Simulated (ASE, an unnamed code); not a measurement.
# Li-Al alloy (310) slab with Au (62 atoms): cost and accuracy of settings, part 2 of 2

One fixed geometry of Li-Al alloy (310) slab with Au (62 atoms) is solved on a ladder of settings. A setting counts as converged where the r.m.s. difference of forces stays under 1 % of the r.m.s. force.

unnamed code; Kohn-Sham DFT, PBE+D3(BJ), PAW (set soft_2, large core), plane waves.

The cell: 45 Li, 9 Al and 8 Au. The host structure and its lattice constant were typed by rule, without a check against the phase diagram. Beside vacuum, support functions can miss their usual error bounds without a warning. The levels lack spin–orbit coupling.

So far. Step 9 (Dispersion D4): Forces differ from the reference by 14 meV/Å r.m.s., 5.4 % of their size. The program warns that the dispersion model switches parameters near this geometry, so part of the change in forces and pressure may be an artefact. Step 10 (Isolated slab (cell lengthened by the program)): Forces differ from the reference by 6.3 meV/Å r.m.s., 2.4 % of their size; the energy by +3.0 meV/atom.

## (12) The reference in detail

The comparisons rest on this run, so its electronic structure is set out here.

Neighbours are counted within 3.95 Å (Li-Li), 3.95 Å (Li-Al), 3.95 Å (Li-Au), 3.95 Å (Al-Al), 3.95 Å (Al-Au), 3.95 Å (Au-Au), cutoffs set anew for this text.

Length of the force by element and coordination:

```csv
element,coordination,atoms,mean length of the force (eV/Å),spread,least,most
Al,all,9,0.299,0.107,0.157,0.490
Al,11,1,0.490,0,0.490,0.490
Al,13,6,0.297,0.0869,0.227,0.487
Al,14,2,0.210,0.0527,0.157,0.263
Au,all,8,0.875,0.164,0.619,1.12
Au,5,2,1.04,0.0028,1.04,1.05
Au,6,3,0.807,0.0424,0.762,0.864
Au,8,2,0.867,0.248,0.619,1.12
Au,9,1,0.753,0,0.753,0.753
Li,all,45,0.321,0.146,0.0717,0.750
Li,8,6,0.415,0.0412,0.364,0.480
Li,11,11,0.475,0.162,0.207,0.750
Li,13,9,0.292,0.0799,0.154,0.411
Li,14,19,0.217,0.0636,0.0717,0.313
```

By region:

```csv
region,atoms,mean length of the force (eV/Å)
slab,54,0.318
Au adsorbates,8,0.875
```

Density of states as counts of states in windows of 0.5 eV (from the Fermi level), total and the larger projections:

```csv
from (eV),to (eV),total,slab,Au adsorbates,Au d,Li s,Al p,Al s
-10,-6.5,0.0,0.0,0.0,0.0,0.0,0.0,0.0
-6.5,-6,1.2,0.8,0.4,0.2,0.2,0.0,0.5
-6,-5.5,3.3,3.0,0.3,0.1,1.1,0.1,1.8
-5.5,-5,3.7,3.6,0.0,0.0,1.0,0.3,2.3
-5,-4.5,2.9,2.8,0.0,0.0,0.7,0.4,1.7
-4.5,-4,4.0,1.7,2.3,2.0,0.5,0.4,0.8
-4,-3.5,16.5,5.3,11.1,10.2,1.8,1.1,2.4
-3.5,-3,17.3,2.2,15.0,13.9,1.0,0.4,0.9
-3,-2.5,13.1,2.7,10.3,9.2,1.8,0.7,0.2
-2.5,-2,33.4,6.2,27.0,25.5,3.6,2.1,0.4
-2,-1.5,26.3,8.9,17.1,15.9,4.5,3.9,0.5
-1.5,-1,12.4,9.5,2.3,1.1,4.5,4.5,0.5
-1,-0.5,12.5,9.4,2.1,0.5,4.4,4.4,0.5
-0.5,0,14.0,10.4,1.7,0.3,4.8,5.0,0.6
0,0.5,14.7,10.2,1.3,0.2,5.0,4.6,0.6
0.5,1,11.8,7.1,1.1,0.2,3.8,2.8,0.4
1,1.5,12.6,7.0,0.7,0.1,4.0,2.5,0.5
1.5,2,12.7,6.8,0.6,0.1,3.8,2.4,0.7
2,2.5,13.6,6.6,0.4,0.0,4.0,2.1,0.6
2.5,3,17.3,7.5,0.4,0.0,5.0,2.1,0.4
```

The stored curve holds about 161 of the 250 electrons; the rest, give or take the few that broadening carries across the Fermi level, lie in deeper levels below its range.

The levels nearest the highest filled one (over half full), pooled over k-points and spins:

```csv
level less the highest filled one (eV),occupation
-0.0666,1.81
-0.0555,1.72
-0.0417,1.60
-0.004,1.24
-0.0022,1.22
0,1.20
0.0362,0.843
0.0405,0.804
0.0612,0.625
0.0844,0.453
0.114,0.283
0.121,0.25
```

Planar average of the electrostatic potential energy along the normal, with the Fermi level as zero, after a running mean with a triangular window 4 Å wide at its base:

```csv
height (Å),potential energy (eV)
0.0,3.92
0.7,3.75
1.3,3.62
2.0,3.44
2.6,3.29
3.3,3.04
3.9,2.68
4.6,1.95
5.2,1.17
5.9,0.13
6.5,-0.51
7.3,-1.02
8.0,-1.17
8.6,-1.14
9.3,-0.97
9.9,-0.82
10.6,-0.71
11.2,-0.67
11.9,-0.70
12.5,-0.76
13.2,-0.92
13.8,-1.14
14.5,-1.35
15.1,-1.47
15.8,-1.37
16.5,-0.82
17.1,0.05
17.8,1.76
18.4,3.08
19.2,4.23
19.7,4.58
20.5,4.54
21.0,4.42
21.8,4.25
22.3,4.12
23.1,3.95
```

Valence density in the cb plane at fractional x = 0.362, with atoms of Li and Al and Au within 0.2 Å of it. It is the smooth field of the valence electrons, not physical close to the nuclei.

Ten steps, logarithmic in the rise over the least value, from '0' (0.0 e/Å³) to '9' (5.9 e/Å³), each cell a mean:
```
47521111111111111111122211100000000000000000
11111111112211111111111111100011000000000000
01111111111111111111111111111223221000000000
00111111111111111111111111123456542100000000
00122111111111111111111111124688874200000000
00012111111111111111111101124788875200000000
00011111111146411111111000123678764200000000
00011111111147511111111100012345532100000000
00011111111112111111147720001122211000000000
00111111111111111111169940000111100000000000
23211111111111111111136510000111110000000000
68621111111111122221111100001112210000000000
56511111111111222221111110011112110000000000
11111111112211222221111110011111110000000000
01111111112111122211111111000000000000000000
01111111111111111111111111110000000000000000
00123111111111111111111111111000000000000000
00122111111111111111111112222100000000000000
00011111111146411111222222332110000000000000
00011111111158511112222233332210000000000000
00111122211123211122322233322110000000000000
00111122221111111122321123221100000000000000
24311122211111111112322222211000000000000000
69731111111111111112223222110000000000000000
```
Columns run along c (16.0 Å, from fractional 0.25 to 0.94 of the cell), rows up along b (11.6 Å). Atoms in or near the plane, at fractional coordinates: Li at (0.59, 0.60), Al at (0.59, 0.10), Au at (0.73, 0.77).

Electrostatic potential energy in the cb plane at fractional x = 0.362, with atoms of Li and Al and Au within 0.2 Å of it. With pseudopotentials it is smooth inside the atoms' cores, unlike the true potential.

Ten even steps from '0' (-18 eV) to '9' (4 eV), each cell a mean:
```
88887667788888888888889999999999999999999999
88887435788888888988888899999999999999999999
88887656788888778888778899889999999999999999
77888778889887777888778886324799999999999999
46788888888887777888888860000279999999999999
46788887667888888888899840000079999999999999
67888875103788888888899971000389999999999999
88888874002789887656789997546899999999999999
88888887556789885101578999999999999999999999
89889988888899874000478999999999999999999999
88888999998889886312678999999999999999999999
88988888888888888777789999999999999999999999
89887767888878889888888999999999999999999999
88886436788888888888888899999999999999999999
88887546788888888888777899999999999999999999
77888777889988777788778899999999999999999999
46788888888888777888888899999999999999999999
46789887667888888888888899999999999999999999
77889875113788988878888889999999999999999999
88889873002689986434678889999999999999999999
99889886436789862020268899999999999999999999
89999988878889850352168999999999999999999999
88999999888888862010378999999999999999999999
88988888888888886445789999999999999999999999
```
Columns run along c (16.0 Å, from fractional 0.31 to 1.00 of the cell; values clipped at the 3rd and 97th percentile), rows up along b (11.6 Å). Atoms in or near the plane, at fractional coordinates: Li at (0.59, 0.60), Al at (0.59, 0.10), Au at (0.73, 0.77).

Forces differ by site in this geometry: Li atoms with 11 neighbours bear 0.48 eV/Å on average, against 0.22 eV/Å for those with 14. The potential slopes across the vacuum by 0.23 eV/Å: the slab bears a dipole, and with periodic images along the normal there is no flat vacuum level to read.

## (13) Distances and neighbours

These statistics describe the geometry on which the runs were made.

Normalised to the volume that the atoms fill. Pair distribution functions g(r), in bins of 0.2 Å:

```csv
r (Å),total,Li-Li,Li-Al,Li-Au,Al-Al,Al-Au,Au-Au
2.50,0.15,0.00,0.00,0.54,0.00,1.34,0.00
2.70,0.36,0.00,0.00,1.68,0.00,1.20,0.00
2.90,0.98,1.51,0.69,0.00,0.00,0.00,2.33
3.10,5.57,6.19,9.16,1.40,4.82,0.00,0.00
3.30,0.18,0.00,0.00,0.80,0.00,0.00,1.74
3.50,3.74,4.69,4.54,0.00,6.10,0.00,10.87
3.70,0.14,0.05,0.00,0.37,0.00,1.20,0.00
3.90,0.10,0.00,0.00,0.44,0.00,0.00,1.28
4.10,0.00,0.00,0.00,0.00,0.00,0.00,0.00
4.30,0.03,0.00,0.00,0.18,0.00,0.00,0.00
4.50,0.13,0.00,0.00,0.51,0.00,0.00,1.92
4.70,0.28,0.00,0.00,1.01,0.00,0.39,4.34
4.90,2.65,3.24,3.47,0.94,1.23,0.00,0.82
5.10,0.79,0.77,0.96,0.65,1.80,0.66,0.00
5.30,0.15,0.00,0.00,0.66,0.00,0.00,1.36
5.50,0.20,0.00,0.00,0.79,0.00,0.84,1.27
5.70,1.40,1.71,1.23,0.63,2.73,1.33,0.60
5.90,3.30,4.15,4.30,0.30,5.78,0.25,1.07
6.10,1.29,1.58,1.80,0.23,0.41,0.45,0.51
6.30,0.15,0.00,0.00,0.61,0.00,0.21,1.46
6.50,0.09,0.00,0.00,0.44,0.00,0.20,0.00
6.70,0.13,0.00,0.00,0.57,0.00,0.19,0.85
6.90,0.32,0.24,0.41,0.29,0.31,0.36,2.02
7.10,0.63,0.70,0.70,0.34,0.31,0.33,1.94
7.30,0.24,0.00,0.00,1.02,0.00,0.63,1.43
7.50,0.43,0.35,0.16,0.82,0.53,0.76,1.04
7.70,2.31,2.82,2.83,0.83,2.83,0.43,0.32
7.90,2.00,2.32,2.78,0.63,1.97,0.27,1.82
```

Neighbours by pair of elements; one cutoff, the widest of the pairs' first minima of g(r), serves all pairs of this metal (cutoffs were set anew for this text, so counts can differ from the run's own analysis):

```csv
pair A-B,cutoff (Å),bonds,mean length (Å),spread (Å),shortest (Å),B about A,A about B
Li-Li,3.95,213,3.25,0.238,2.92,9.47,9.47
Li-Al,3.95,97,3.22,0.23,2.98,2.16,10.8
Li-Au,3.95,29,3.17,0.453,2.51,0.644,3.62
Al-Al,3.95,8,3.35,0.218,3.03,1.78,1.78
Al-Au,3.95,4,3.19,0.597,2.53,0.444,0.5
Au-Au,3.95,10,3.46,0.239,2.88,2.5,2.5
```

How many atoms have how many bonded neighbours:

```csv
element,mean,5,6,8,9,11,13,14
Al,13,0,0,0,0,1,6,2
Au,6.62,2,3,2,1,0,0,0
Li,12.3,0,0,6,0,11,9,19
```

Bond length by coordination (bonds to H left out):

```csv
element,coordination,atoms,mean bond length (Å)
Al,11,1,3.25
Al,13,6,3.23
Al,14,2,3.25
Au,5,2,3.35
Au,6,3,3.46
Au,8,2,3.11
Au,9,1,3.16
Li,8,6,3.27
Li,11,11,3.25
Li,13,9,3.24
Li,14,19,3.24
```

With the cutoffs above, 67 % of Al atoms have 13, 38 % of Au atoms have 6 and 42 % of Li atoms have 14 bonded neighbours.

A closer look about Li53, which has 13 bonded neighbours where the commonest count for Li is 14: 14 atoms, nearest first, numbered in the order of the input, with positions taken from that point.

```csv
atom,x,y,z,distance (Å),bonds,Fx,Fy,Fz (eV/Å)
Li53,0.00,0.00,0.00,0.00,13,-0.17,0.18,0.02
Au59,1.76,0.74,1.65,2.52,8,0.15,0.19,-0.57
Au60,-1.84,0.80,1.78,2.68,9,0.03,0.39,-0.64
Li18,1.71,-2.20,1.02,2.97,11,0.22,-0.03,0.72
Li9,-1.78,-2.23,1.05,3.04,11,-0.01,-0.05,0.54
Li52,1.73,2.25,-1.15,3.06,14,0.16,-0.07,0.03
Li51,-1.79,-1.06,-2.25,3.06,14,-0.11,-0.13,-0.13
Li24,1.73,-1.10,-2.28,3.06,14,0.02,0.10,0.03
Li43,-1.82,2.21,-1.19,3.10,14,0.14,-0.10,0.16
Al26,3.46,0.00,-0.06,3.46,13,0.22,0.13,0.08
Li16,-0.02,-3.28,-1.13,3.46,13,-0.17,-0.20,-0.11
Li50,-0.04,1.13,-3.32,3.51,14,0.11,-0.04,-0.21
Li44,-3.52,0.03,-0.10,3.52,13,-0.10,0.10,0.32
Li45,-0.03,3.36,1.16,3.56,11,-0.06,-0.42,0.42
```

The column of bonds counts only the pairs Li-Li within 3.95 Å, Li-Al within 3.95 Å, Li-Au within 3.95 Å, Al-Al within 3.95 Å, Al-Au within 3.95 Å, Au-Au within 3.95 Å; other neighbours, such as metal atoms beside each other in a compound, aren't counted, and periodic images can show an atom twice.

## (14) Results

```yaml
free_energy_per_atom: -1594.3783 eV/atom
r_m_s_force_component: 0.2629 eV/Å
wall_time_of_the_9_dft_runs: 20 min
```

**Reading.** Tightening the reference moves its forces by 0.022 % with a cutoff of 500 eV, 2.4 % with cutting off the images along the normal and 7.0e-4 % with the preset high at the same cutoff, so it isn't converged in the treatment of images. No finished run tests a denser k-mesh on its own, so convergence there is open, and in a cell without a clear gap sampling can be the largest error. Of the other numerical variants, support functions low (0.078 %) stays within 1 % of the reference. Dispersion D4 (5.4 %) is in doubt, since the dispersion model switches parameters near this geometry. Among the changes of functional, dispersion, potentials or spin set against this reference that can be judged, functional RPBE+D3(BJ) moves the forces most, by 145 meV/Å r.m.s. (55 %). Left aside here: functional r2SCAN+D3(BJ) (small core, 500 eV) (39 meV/Å) and dispersion D4 (14 meV/Å). At 62 atoms the run with support functions low takes roughly 1.6 times the time of plane waves (whose run also made extra analyses, so the like-for-like ratio is larger), in 15 SCF cycles against 13. Differences between support functions and plane waves include what basis error the plane-wave run still has.

In the run with isolated slab (cell lengthened by the program): the potential stands 5.15 eV above the Fermi level over the upper face and 2.93 eV under the lower one: the slab bears a dipole, and each value reads the work function of its face. In the reference run: 15 levels are partly filled, by over 2 % (on the run's k-points), as in a metal. Forces differ by site in this geometry: Li atoms with 11 neighbours bear 0.48 eV/Å on average, against 0.22 eV/Å for those with 14. With the cutoffs above, 67 % of Al atoms have 13, 38 % of Au atoms have 6 and 42 % of Li atoms have 14 bonded neighbours.

What to keep in mind: The geometry was built by rule, was displaced at random and isn't relaxed at this level: its force components are 0.26 eV/Å r.m.s. The slab bears a dipole and has periodic images along its normal, so a spurious field crosses the vacuum.

Wall times in the study that this comes from, which may hold more runs than are used here (Li45Al9Au8, 62 atoms), on shared hosts:

| program | run | level | k-mesh | cutoff | hardware | runs | wall time |
| --- | --- | --- | --- | --- | --- | --- | --- |
| ASE | building the cell | – | – | – | 1 thread of Intel Xeon at 2.80GHz (Skylake/Cascade Lake) | 1 | 1.8 s |
| unnamed code | SCF and DOS | PBE+D3(BJ) | 2×2×1 | 420 eV | 4 threads of Arm Neoverse V2 | 4 | 92 s to 4.3 min each |
| unnamed code | SCF and DOS | RPBE+D3(BJ) | 2×2×1 | 420 eV | 4 threads of Arm Neoverse V2 | 1 | 95 s |
| unnamed code | SCF and DOS | r2SCAN+D3(BJ) | 2×2×1 | 500 eV | 4 threads of Arm Neoverse V2 | 1 | 3.8 min |
| unnamed code | SCF and DOS | PBE+D3(BJ) | 2×2×1 | 500 eV | 4 threads of Arm Neoverse V2 | 1 | 2 min |
| unnamed code | SCF | PBE+D3(BJ), low-accuracy support functions | 2×2×1 | 420 eV | 4 threads of Arm Neoverse V2 | 1 | 2.6 min |
| unnamed code | SCF and DOS | PBE+D4 | 2×2×1 | 420 eV | 4 threads of Arm Neoverse V2 | 1 | 92 s |

[Logs are printed without paths, hosts, clocks, repeated set-up lines and the standing remarks that a program may print on its own settings, such as how far it seeks lower states.]

[Hosts, paths, dates, database ids (printed as entryN), source tags and the programs' standing remarks are cut or masked in the printed files.]
